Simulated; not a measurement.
Records of electronic-structure calculations.

```
! title: BiAsN2 (invented, alpha-NaFeO2 type): relaxation and first checks
! method: DFT LDA, scalar-relativistic, plane waves, PAW
! program: unnamed code
! settings of one run: cutoff 420 eV, 15×15×15 k-mesh, Gaussian occupations, smearing width 0.1 eV
! cost: 4 runs, 2.4 min in all on 2 threads of Arm Neoverse V1, shared host (the runs of this entry)
! notes: The structure was built from a prototype and need not be the compound’s stable phase. Spin–orbit coupling is left out, which can shift and split bands of the heavier elements. The structure was built on a prototype and is not known to exist; its stability against other structures was not tested.
! volume per atom: 13.7 Å³
! gap on the k-mesh of the ground state: 0 eV
CELL_PARAMETERS angstrom
1.67941 0.96961 5.59247
-1.67941 0.96961 5.59247
0.00000 -1.93921 5.59247
ATOMIC_POSITIONS crystal
As 0.00000 0.00000 0.00000
Bi 0.50000 0.50000 0.50000
N 0.26123 0.26123 0.26123
N 0.73877 0.73877 0.73877
```

[Launcher and loader lines and one remark on files are left out of these logs.]

[Logs are printed without paths, hosts, clocks, repeated set-up lines and the standing remarks that a program may print on its own settings, such as how far it seeks lower states.]

[Hosts, paths, dates, database ids (printed as entryN), source tags and the programs' standing remarks are cut or masked in the printed files.]
